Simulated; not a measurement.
# Simulated STM of Pt(110)-(3x1)-Ag surface alloy, part 2 of 3

What would an STM show on Pt(110)-(3x1)-Ag surface alloy at several biases?

Plane-wave DFT, PBE, built-in PAW (the session's first sound run).

So far, work function, upper face (eV): step 2 (relaxing the slab) 4.95.

## 3. Images and spectra

This step: plane-wave DFT, PBE, built-in PAW; Tersoff-Hamann images.

In the Tersoff-Hamann model the current follows the density of the states between the Fermi level and the bias, at the tip's place. That density is a faint tail, so the mesh is dense, empty bands are added and converged tightly, and narrow windows give the spectrum.

Input file input.yaml:

```yaml
crystal:
  lattice:
    - [3.92, 0.0, 0.0]
    - [0.0, 8.3155757468, 0.0]
    - [0.0, 0.0, 22.9877171645]
  atoms:
    - { symbol: Pt, position: [0.0, 1.7e-09, 0.3697626841] }
    - { symbol: Pt, position: [0.0, 0.3333333317, 0.3697626841] }
    - { symbol: Pt, position: [0.0, 0.6666666667, 0.3697626841] }
    - { symbol: Pt, position: [0.5, 0.1666666667, 0.4300526764] }
    - { symbol: Pt, position: [0.5, 0.5000000017, 0.4300526764] }
    - { symbol: Pt, position: [0.5, 0.8333333317, 0.4300526764] }
    - { symbol: Pt, position: [0.0, -0.0014304019, 0.4911597246] }
    - { symbol: Pt, position: [0.0, 0.3347637353, 0.4911597246] }
    - { symbol: Pt, position: [0.0, 0.6666666667, 0.4962582378] }
    - { symbol: Pt, position: [0.5, 0.1666666667, 0.5560435444] }
    - { symbol: Pt, position: [0.5, 0.5033803578, 0.5591671667] }
    - { symbol: Pt, position: [0.5, 0.8299529755, 0.5591671667] }
    - { symbol: Pt, position: [0.0, 0.0025655022, 0.6100709306] }
    - { symbol: Pt, position: [0.0, 0.3307678311, 0.6100709306] }
    - { symbol: Ag, position: [0.0, 0.6666666667, 0.6278546183] }
kpoints:
  mp_grid: { grid: [16, 8, 1] }
hamiltonian:
  xc: pbe
scf:
  occupations: { method: fermi_dirac, width: 0.05 }
  convergence: { dr2_threshold: 1.0e-09 }
  n_extra_bands: 30
efield:
  axis: 3
  dipole_correction: true
  ramp_position: 0.97
  ramp_width: 0.06
output:
  band_densities:
    - { e_range: [-0.1, 0] }
    - { e_range: [-0.5, 0] }
    - { e_range: [-1.0, 0] }
    - { e_range: [0, 0.1] }
    - { e_range: [0, 0.5] }
    - { e_range: [0, 1.0] }
    - { e_range: [-2.0, -1.8] }
    - { e_range: [-1.8, -1.6] }
    - { e_range: [-1.6, -1.4] }
    - { e_range: [-1.4, -1.2] }
    - { e_range: [-1.2, -1.0] }
    - { e_range: [-1.0, -0.8] }
    - { e_range: [-0.8, -0.6] }
    - { e_range: [-0.6, -0.4] }
    - { e_range: [-0.4, -0.2] }
    - { e_range: [-0.2, 0.0] }
    - { e_range: [0.0, 0.2] }
    - { e_range: [0.2, 0.4] }
    - { e_range: [0.4, 0.6] }
    - { e_range: [0.6, 0.8] }
    - { e_range: [0.8, 1.0] }
    - { e_range: [1.0, 1.2] }
    - { e_range: [1.2, 1.4] }
    - { e_range: [1.4, 1.6] }
    - { e_range: [1.6, 1.8] }
    - { e_range: [1.8, 2.0] }
  band_residual_tolerance: 0.0001
  dos: { projected: true, e_range: [-5, 4] }
  write_potential: true
  write_density: true
  volumetric_format: npy
```

Started as:

```bash
$ dft run input.yaml --threads 4 --pin off --max-ram 6144MiB --backend cpu --events-out ev --progress --plain --runs-dir out
```

Numbers of over 12 decimals in the logs are rounded to 6 here.

Log:

```text
[...]
Crystal: 15 atoms, lattice volume = 749.332 Å³
Basis set: ecut = 420 eV, 14683 PW (Γ)
Bands: 166, of which v1, the nominal top of the filled ones, is band 136 counted from 1 (135 counted from 0)
Symmetry: 4 space group operations
[...]
k-points: 45 of 128
[...]
SCF iter   1: F=—  HF=-182905.789589 eV  |F-HF|=—  |Δ(HF+E_count)|=         —  Δρ=9.16e-3  dr2=5.74e0  ethr=1.77e-3  p=0.034 e·Å  D=8.29e-3 V/Å  ΔV_dip=-0.19 eV  dr2_dipole=1.51e0  V_vac-E_F(+/−)=4.81/5.00 eV  ⟨swp⟩=7.9  Hψ=31116  notcnv=0  defer=355
[...]
SCF iter  14: F=-182905.671601 eV  HF=-182905.671601 eV  |F-HF|=1.16e-10  |Δ(HF+E_count)|=   2.59e-9  Δρ=2.34e-7  dr2=8.95e-10  ethr=1.00e-12  p=0.074 e·Å  D=1.78e-2 V/Å  ΔV_dip=-0.41 eV  dr2_dipole=2.40e-12  V_vac-E_F(+/−)=4.96/5.36 eV  ⟨swp⟩=19.5  Hψ=31983  notcnv=0
SCF 1 converged in 14 iterations: F = -182905.671601 eV  dr2 = 8.95e-10
[...]
WARN: The input density's exchange-correlation potential varies sharply where the density is thin. Do not read a vacuum level from v_tot or v_xc, or from such a field of the output density. On a cell that repeats whose density bears no net charge and no dipole along the vacuum's axis use v_es (v_loc + v_h of the components); under efield.dipole_correction with no amplitude use v_es + v_field, which holds any external [...]
SCF converged after 14 iterations
Free energy (F): -182905.671601 eV
[...]
Internal energy: -182905.443926 eV  (E = F + TS)
E sigma→0 (E₀):  -182905.557763 eV
Entropy (-TS):   -0.227674 eV (-15.178 meV/atom)
Fermi energy:    3.319715 eV
Dipole field:    D = 0.017799 V/Å  (p = 0.073707 e·Å, saw-weighted, corrected)
Work function:   Φ+ = 4.9551 eV   Φ− = 5.3643 eV
[...]
--- Band table (eV; the first three rows and the last of 45) ---
  k-point 0: bands = [... 132 lower, 3.0727, 3.1281, 3.1467, 3.1838, 3.3609, 3.4986, 3.5837, 3.6435, ... 26 higher]
  k-point 1: bands = [... 132 lower, 3.1352, 3.2023, 3.2215, 3.4248, 3.4552, 3.5305, 3.5836, 3.6089, ... 26 higher]
  k-point 2: bands = [... 132 lower, 3.2443, 3.2471, 3.2914, 3.4161, 3.4872, 3.5399, 3.7749, 3.8260, ... 26 higher]
  k-point 44: bands = [... 132 lower, 3.2258, 3.2551, 3.3410, 3.4652, 3.4769, 3.4985, 3.5294, 4.3083, ... 26 higher]
--- Band densities, each state counted as filled ---
  window                                       electrons  max residual (eV)  cut levels
  e_range: [-0.1, 0]                            3.046875             3.5e-6           0
  e_range: [-0.5, 0]                           14.828125             3.5e-6           0
  e_range: [-1, 0]                             27.046875             3.5e-6           0
  e_range: [0, 0.1]                             2.546875             1.1e-5           0
  e_range: [0, 0.5]                             8.875000             4.8e-5           0
  e_range: [0, 1]                              11.546875             4.9e-5           0
  e_range: [-2, -1.8]                           4.343750             2.0e-6           0
  e_range: [-1.8, -1.6]                         4.578125             1.8e-6           0
  e_range: [-1.6, -1.4]                         5.093750             1.8e-6           0
  e_range: [-1.4, -1.2]                         5.296875             1.9e-6           0
  e_range: [-1.2, -1]                           5.140625             2.0e-6           0
  e_range: [-1, -0.8]                           4.500000             2.2e-6           0
  e_range: [-0.8, -0.6]                         4.390625             2.1e-6           0
  e_range: [-0.6, -0.4]                         6.640625             2.0e-6           0
  e_range: [-0.4, -0.2]                         5.781250             2.2e-6           0
  e_range: [-0.2, 0]                            5.734375             3.5e-6           0
  e_range: [0, 0.2]                             5.281250             3.9e-5           0
  e_range: [0.2, 0.4]                           3.109375             4.8e-5           0
  e_range: [0.4, 0.6]                           1.468750             4.7e-5           0
  e_range: [0.6, 0.8]                           0.796875             4.9e-5           0
  e_range: [0.8, 1]                             0.890625             4.8e-5           0
  e_range: [1, 1.2]                             0.796875             4.7e-5           0
  e_range: [1.2, 1.4]                           0.906250             4.8e-5           0
  e_range: [1.4, 1.6]                           1.062500             4.8e-5           0
  e_range: [1.6, 1.8]                           0.828125             3.5e-5           0
  e_range: [1.8, 2]                             1.125000             4.5e-5           0
```

Run time: 2.1 min. Hardware: 4 threads of Intel Xeon Platinum 8559C (Emerald Rapids), shared host; peak memory 4.9 GiB.

In the SCF lines HF is the Harris–Foulkes energy and dr2 the Hartree energy of the density residual, in eV; the loop may stop once dr2 is under the threshold and the program's other checks hold. Hψ counts applications of the Hamiltonian.

Numbers from this step:

```
energy at zero smearing        : -182905.5578 eV
work function, upper face      : 4.955 eV
work function, lower face      : 5.364 eV
dipole along the normal        : 0.07371 e·Å
decay constant at -0.1 V       : 1.164 Å⁻¹
decay constant at -0.5 V       : 1.190 Å⁻¹
decay constant at -1 V         : 1.215 Å⁻¹
decay constant at +0.1 V       : 1.157 Å⁻¹
decay constant at +0.5 V       : 1.164 Å⁻¹
decay constant at +1 V         : 1.161 Å⁻¹
step between the vacuum levels : -0.4092 eV
```

Tip height over the top atom over a1 and a2. Constant current at the density 2.894e-04 e/Å^3, sample bias +0.5 V.

Ten even steps from '0' (2.20 Å) to '9' (2.70 Å), each cell a mean:
```
999988765543222234556788999
999887765432111123456778899
888877654321100112345677888
887766543211000011234566778
877766543211000011234566777
888776554321000012345567788
888776654321100112345667788
888776654321100112345667788
887776544321000012344567778
877766543211000011234566777
887766543211000011234566778
888877654321100112345677888
999887765432211223456778899
999988765543222234556788999
999988765543222234556788999
999887665432211223456678899
887776554321100112345567778
777665543211000011234556677
777665543211000011234556677
888776654321111112345667788
999887765432211223456778899
999988765543222234556788999
```
Columns: a1 from 0 to 0.963; rows upwards: a2 from 0 to 0.967.

Tip height over the top atom over a1 and a2. Constant current at the density 9.643e-06 e/Å^3, sample bias +0.5 V.

Ten even steps from '0' (3.90 Å) to '9' (4.08 Å), each cell a mean:
```
999987765432222223456778999
999987765432211223456778999
999887654322111122345678899
998876654321100112345667889
888876543221000012234567888
888776543211000011234567788
888876543211000011234567888
888876543211000011234567888
888776543211000011234567788
888876543221000012234567888
998876654321100112345667889
999887654322111122345678899
999987765432211223456778999
999987765432222223456778999
999887654432211223445678899
888776554321111112345567788
777665443211000011234456677
666655432110000001123455666
666655432110000001123455666
777765543211000011234556777
888876654322111122345667888
999887654432211223445678899
```
Columns: a1 from 0 to 0.963; rows upwards: a2 from 0 to 0.967.

Tip height over the top atom over a1 and a2. Constant current at the density 3.996e-04 e/Å^3, sample bias -1 V.

Values in Å, 12 rows by 16 columns, each cell a mean:
```
2.67 2.65 2.62 2.57 2.50 2.41 2.32 2.25 2.24 2.28 2.36 2.45 2.53 2.59 2.63 2.66
2.63 2.62 2.58 2.52 2.45 2.36 2.27 2.20 2.18 2.22 2.31 2.40 2.48 2.55 2.60 2.62
2.66 2.65 2.61 2.55 2.48 2.39 2.29 2.21 2.19 2.24 2.33 2.42 2.51 2.58 2.63 2.66
2.72 2.71 2.67 2.61 2.54 2.45 2.34 2.27 2.25 2.29 2.39 2.48 2.57 2.64 2.69 2.72
2.71 2.69 2.65 2.59 2.52 2.43 2.33 2.25 2.23 2.28 2.37 2.46 2.55 2.62 2.67 2.70
2.64 2.62 2.59 2.53 2.45 2.36 2.27 2.19 2.17 2.22 2.31 2.40 2.49 2.56 2.61 2.63
2.64 2.63 2.60 2.54 2.47 2.38 2.29 2.22 2.20 2.24 2.33 2.42 2.50 2.57 2.61 2.64
2.67 2.66 2.63 2.58 2.51 2.43 2.34 2.27 2.25 2.29 2.37 2.46 2.54 2.60 2.64 2.67
2.64 2.63 2.59 2.54 2.46 2.38 2.28 2.21 2.19 2.23 2.32 2.41 2.50 2.56 2.61 2.63
2.57 2.56 2.52 2.46 2.38 2.29 2.18 2.10 2.08 2.13 2.23 2.33 2.42 2.49 2.54 2.56
2.60 2.58 2.55 2.49 2.41 2.32 2.22 2.14 2.12 2.17 2.26 2.36 2.44 2.52 2.56 2.59
2.66 2.65 2.62 2.56 2.49 2.41 2.32 2.25 2.23 2.27 2.36 2.44 2.52 2.59 2.63 2.66
```
Columns: a1 from 0 to 0.963; rows upwards: a2 from 0 to 0.967.

Tip height over the top atom over a1 and a2. Constant current at the density 1.076e-05 e/Å^3, sample bias -1 V.

Values in Å, 12 rows by 16 columns, each cell a mean:
```
4.07 4.07 4.05 4.02 3.99 3.95 3.92 3.90 3.89 3.90 3.93 3.97 4.00 4.03 4.06 4.07
4.09 4.08 4.06 4.04 4.00 3.97 3.94 3.92 3.91 3.92 3.95 3.98 4.02 4.05 4.07 4.09
4.11 4.11 4.09 4.06 4.03 4.00 3.96 3.94 3.94 3.95 3.98 4.01 4.04 4.08 4.10 4.11
4.13 4.13 4.11 4.08 4.05 4.01 3.98 3.96 3.95 3.97 3.99 4.03 4.06 4.09 4.12 4.13
4.13 4.12 4.10 4.08 4.04 4.01 3.98 3.95 3.95 3.96 3.99 4.02 4.06 4.09 4.11 4.12
4.10 4.10 4.08 4.05 4.02 3.99 3.95 3.93 3.93 3.94 3.97 4.00 4.03 4.06 4.09 4.10
4.08 4.07 4.06 4.03 4.00 3.96 3.93 3.91 3.90 3.92 3.94 3.98 4.01 4.04 4.07 4.08
4.07 4.06 4.04 4.01 3.98 3.94 3.91 3.89 3.88 3.89 3.92 3.96 3.99 4.03 4.05 4.06
4.04 4.03 4.01 3.98 3.95 3.91 3.87 3.85 3.84 3.86 3.89 3.92 3.96 4.00 4.02 4.04
4.02 4.01 3.99 3.96 3.92 3.88 3.84 3.82 3.81 3.82 3.86 3.90 3.94 3.97 4.00 4.01
4.02 4.01 4.00 3.97 3.93 3.89 3.85 3.83 3.82 3.83 3.87 3.90 3.94 3.98 4.00 4.02
4.05 4.04 4.03 4.00 3.96 3.93 3.89 3.87 3.86 3.87 3.90 3.94 3.98 4.01 4.03 4.05
```
Columns: a1 from 0 to 0.963; rows upwards: a2 from 0 to 0.967.

Density over a1 and a2. Constant height 4 Å over the top atom, sample bias +0.5 V.

Ten even steps from '0' (0.78 × 1e-5 e/Å³) to '9' (1.18 × 1e-5 e/Å³), each cell a mean:
```
999887654322111122345678899
999887654322111122345678899
998876543321111112334567889
888776543211000011234567788
888765543210000001234556788
887765443210000001234456778
887765443210000001234456778
887765443210000001234456778
887765443210000001234456778
888765543210000001234556788
888776543211000011234567788
998876543321111112334567889
999887654322111122345678899
999887654322111122345678899
998876654322111122345667889
887766543221100112234566778
766654432110000001123445666
665544322100000000122344556
665544322100000000122344556
776655432210000001223455667
887766543221100112234566778
998876654322111122345667889
```
Columns: a1 from 0 to 0.963; rows upwards: a2 from 0 to 0.967.

Local density of states 4 A over the top atom against energy, zero at the Fermi level; values in e/(Å³ eV):

```tsv
energy (eV)	mean over the cell	over Ag (atom 15)	over Pt (atom 13)
-1.90	1.3e-6	1.9e-6	1.1e-6
-1.70	3.2e-6	6.7e-6	2.0e-6
-1.50	4.8e-6	7.2e-6	4.6e-6
-1.30	6.1e-6	1.0e-5	5.9e-6
-1.10	8.0e-6	1.3e-5	8.3e-6
-0.90	4.6e-6	7.9e-6	4.9e-6
-0.70	4.3e-6	8.3e-6	4.9e-6
-0.50	6.2e-6	1.0e-5	5.7e-6
-0.30	6.5e-6	8.5e-6	8.9e-6
-0.10	3.2e-5	4.2e-5	3.9e-5
-0.05	4.0e-5	4.8e-5	5.0e-5
0.05	3.1e-5	3.6e-5	3.8e-5
0.10	2.7e-5	3.1e-5	3.4e-5
0.30	1.7e-5	2.0e-5	2.0e-5
0.50	1.4e-5	2.0e-5	1.6e-5
0.70	4.1e-6	6.2e-6	3.7e-6
0.90	1.4e-5	2.1e-5	1.4e-5
1.10	6.8e-6	1.2e-5	6.8e-6
1.30	1.2e-5	2.0e-5	1.2e-5
1.50	1.3e-5	2.4e-5	1.1e-5
1.70	9.9e-5	1.5e-4	8.4e-5
1.90	1.4e-4	2.4e-4	1.2e-4
```

States from 0 to 0.1 eV. The planar mean of the window's density by height over the top atom:

```tsv
height over the top atom (Å)	planar mean of the window's density (e/Å³)
1.50	7.7e-4
1.75	4.6e-4
2.00	2.7e-4
2.25	1.6e-4
2.50	9.1e-5
2.75	5.3e-5
3.00	3.0e-5
3.25	1.7e-5
3.50	9.7e-6
3.75	5.5e-6
4.00	3.1e-6
4.25	1.7e-6
4.50	9.6e-7
4.75	5.3e-7
5.00	3.0e-7
5.25	1.6e-7
5.50	9.1e-8
5.75	5.1e-8
6.00	2.8e-8
6.25	1.6e-8
6.50	8.7e-9
6.75	4.9e-9
7.00	2.8e-9
```

Projected DOS per atom over height of the atomic layer and energy from the Fermi level. Layers: Pt3 Pt3 Pt3 Pt3 AgPt2 from below.

Ten even steps from '0' (0.14 states/eV) to '9' (2.94 states/eV), each cell a mean:
```
00000
00000
00000
00000
00000
00000
00000
00000
11111
75644
95556
74354
64465
74455
73434
64445
64445
65659
45448
47468
35356
14342
```
Columns: height of the atomic layer (Å) from 8.5 to 14.2 (not evenly spaced); rows upwards: energy from the Fermi level (eV) from -4.97 to 3.92.

Band density in the cb plane at fractional x = 0.000, with atoms of Pt and Ag within 0.2 Å of it.

Values in units of 1e-2 Å⁻³, 12 rows by 16 columns, each cell a mean:
```
0.3 3.6 6.7 1.6 4.0 6.4 1.0 5.7 4.6 1.0 0.1 0.0 0.0 0.0 0.0 0.0
0.1 0.4 0.8 0.2 0.3 0.7 0.1 0.9 0.8 0.3 0.0 0.0 0.0 0.0 0.0 0.0
0.1 0.6 1.9 0.2 0.5 1.5 0.1 0.1 0.4 0.2 0.0 0.0 0.0 0.0 0.0 0.0
0.1 1.8 6.0 0.9 1.3 4.3 0.5 0.2 1.7 0.2 0.0 0.0 0.0 0.0 0.0 0.0
0.1 1.6 5.6 0.7 1.2 4.0 0.4 0.2 1.5 0.2 0.0 0.0 0.0 0.0 0.0 0.0
0.1 0.3 0.8 0.1 0.2 0.6 0.1 0.1 0.2 0.2 0.0 0.0 0.0 0.0 0.0 0.0
0.2 0.9 1.9 0.4 0.6 1.7 0.2 1.9 1.5 0.4 0.1 0.0 0.0 0.0 0.0 0.0
0.3 5.1 8.8 2.3 7.0 9.6 1.5 8.1 6.8 1.2 0.1 0.0 0.0 0.0 0.0 0.0
0.3 3.8 6.5 1.5 4.5 5.2 0.9 6.0 5.3 0.9 0.1 0.0 0.0 0.0 0.0 0.0
0.1 0.5 0.7 0.1 0.3 0.6 0.1 0.6 0.7 0.3 0.0 0.0 0.0 0.0 0.0 0.0
0.2 1.0 1.8 0.3 0.8 1.3 0.2 1.6 1.6 0.4 0.0 0.0 0.0 0.0 0.0 0.0
0.3 5.2 8.7 2.2 7.4 8.6 1.4 8.5 7.3 1.2 0.1 0.0 0.0 0.0 0.0 0.0
```
Columns run along c (16.0 Å, from fractional 0.27 to 0.97 of the cell), rows up along b (8.3 Å). Atoms in or near the plane, at fractional coordinates: Pt at (0.37, 0.00), Pt at (0.37, 0.33), Pt at (0.37, 0.67), Pt at (0.49, 0.00), Pt at (0.49, 0.33), Pt at (0.50, 0.67), Pt at (0.61, 0.00), Pt at (0.61, 0.33), Ag at (0.63, 0.67).

Band density in the cb plane at fractional x = 0.000, with atoms of Pt and Ag within 0.2 Å of it.

Values in Å⁻³, 12 rows by 16 columns, each cell a mean:
```
0.01 0.14 0.29 0.06 0.17 0.22 0.03 0.27 0.21 0.03 0.00 0.00 0.00 0.00 0.00 0.00
0.00 0.02 0.04 0.01 0.02 0.03 0.00 0.04 0.04 0.01 0.00 0.00 0.00 0.00 0.00 0.00
0.01 0.06 0.10 0.02 0.03 0.08 0.01 0.01 0.02 0.01 0.00 0.00 0.00 0.00 0.00 0.00
0.02 0.31 0.54 0.15 0.19 0.32 0.08 0.02 0.10 0.01 0.00 0.00 0.00 0.00 0.00 0.00
0.01 0.22 0.38 0.11 0.12 0.24 0.06 0.01 0.08 0.01 0.00 0.00 0.00 0.00 0.00 0.00
0.01 0.03 0.04 0.01 0.01 0.04 0.01 0.01 0.01 0.01 0.00 0.00 0.00 0.00 0.00 0.00
0.00 0.04 0.08 0.01 0.04 0.07 0.01 0.09 0.07 0.01 0.00 0.00 0.00 0.00 0.00 0.00
0.01 0.18 0.37 0.08 0.24 0.30 0.04 0.36 0.27 0.03 0.00 0.00 0.00 0.00 0.00 0.00
0.01 0.14 0.29 0.06 0.14 0.23 0.03 0.27 0.25 0.03 0.00 0.00 0.00 0.00 0.00 0.00
0.00 0.02 0.04 0.01 0.02 0.03 0.00 0.03 0.03 0.01 0.00 0.00 0.00 0.00 0.00 0.00
0.01 0.04 0.09 0.02 0.03 0.07 0.01 0.08 0.08 0.01 0.00 0.00 0.00 0.00 0.00 0.00
0.01 0.18 0.37 0.08 0.20 0.31 0.04 0.35 0.31 0.03 0.00 0.00 0.00 0.00 0.00 0.00
```
Columns run along c (16.0 Å, from fractional 0.27 to 0.97 of the cell), rows up along b (8.3 Å). Atoms in or near the plane, at fractional coordinates: Pt at (0.37, 0.00), Pt at (0.37, 0.33), Pt at (0.37, 0.67), Pt at (0.49, 0.00), Pt at (0.49, 0.33), Pt at (0.50, 0.67), Pt at (0.61, 0.00), Pt at (0.61, 0.33), Ag at (0.63, 0.67).

Band density in the cb plane at fractional x = 0.000, with atoms of Pt and Ag within 0.2 Å of it.

Ten steps, logarithmic in the rise over the least value, from '0' (0.0 Å⁻³) to '9' (1.0 Å⁻³), each cell a mean:
```
01357889841588886337889864210000000000000000
01246777631367764225788753100000000000000000
01123444310134432112455432100000000000000000
01122232210012221001223221100000000000000000
01234555420134543210113221100000000000000000
01357888741257776420136632100000000000000000
12468999962478888631257753210000000000000000
12468999962489888631257753210000000000000000
01357888751367776420146642100000000000000000
01235565420135553210113321100000000000000000
01122332210012221101122221100000000000000000
00123344310123332012455432100000000000000000
01245777631356764224678653100000000000000000
01357889741578886336888864210000000000000000
01357999852588887337999874210000000000000000
01357888741477786226898864210000000000000000
01235666521246654114677643100000000000000000
00123333210123321001343322100000000000000000
00122333210122321001233221100000000000000000
01235666420245653114676542100000000000000000
01357888741467776226898864210000000000000000
01357999852588887337999874210000000000000000
```
Columns run along c (16.0 Å, from fractional 0.27 to 0.97 of the cell), rows up along b (8.3 Å). Atoms in or near the plane, at fractional coordinates: Pt at (0.37, 0.00), Pt at (0.37, 0.33), Pt at (0.37, 0.67), Pt at (0.49, 0.00), Pt at (0.49, 0.33), Pt at (0.50, 0.67), Pt at (0.61, 0.00), Pt at (0.61, 0.33), Ag at (0.63, 0.67).

By hand: a state at energy E under a flat barrier decays with κ = 0.512 √(barrier in eV) Å⁻¹. For the window at +0.1 V the mean barrier is 4.96 − (+0.05) = 4.91 eV, so κ = 1.13 Å⁻¹ for states at the zone centre; the fit gives 1.16 Å⁻¹. It is larger, as for states with momentum along the surface, which decay faster.

Over the biases and setpoints the corrugation runs from 0.18 to 0.70 Å.

(Part 2 of 3 ends here.)

[Logs are printed without paths, hosts, clocks, repeated set-up lines and the standing remarks that a program may print on its own settings, such as how far it seeks lower states.]

[Hosts, paths, dates, database ids (printed as entryN), source tags and the programs' standing remarks are cut or masked in the printed files.]
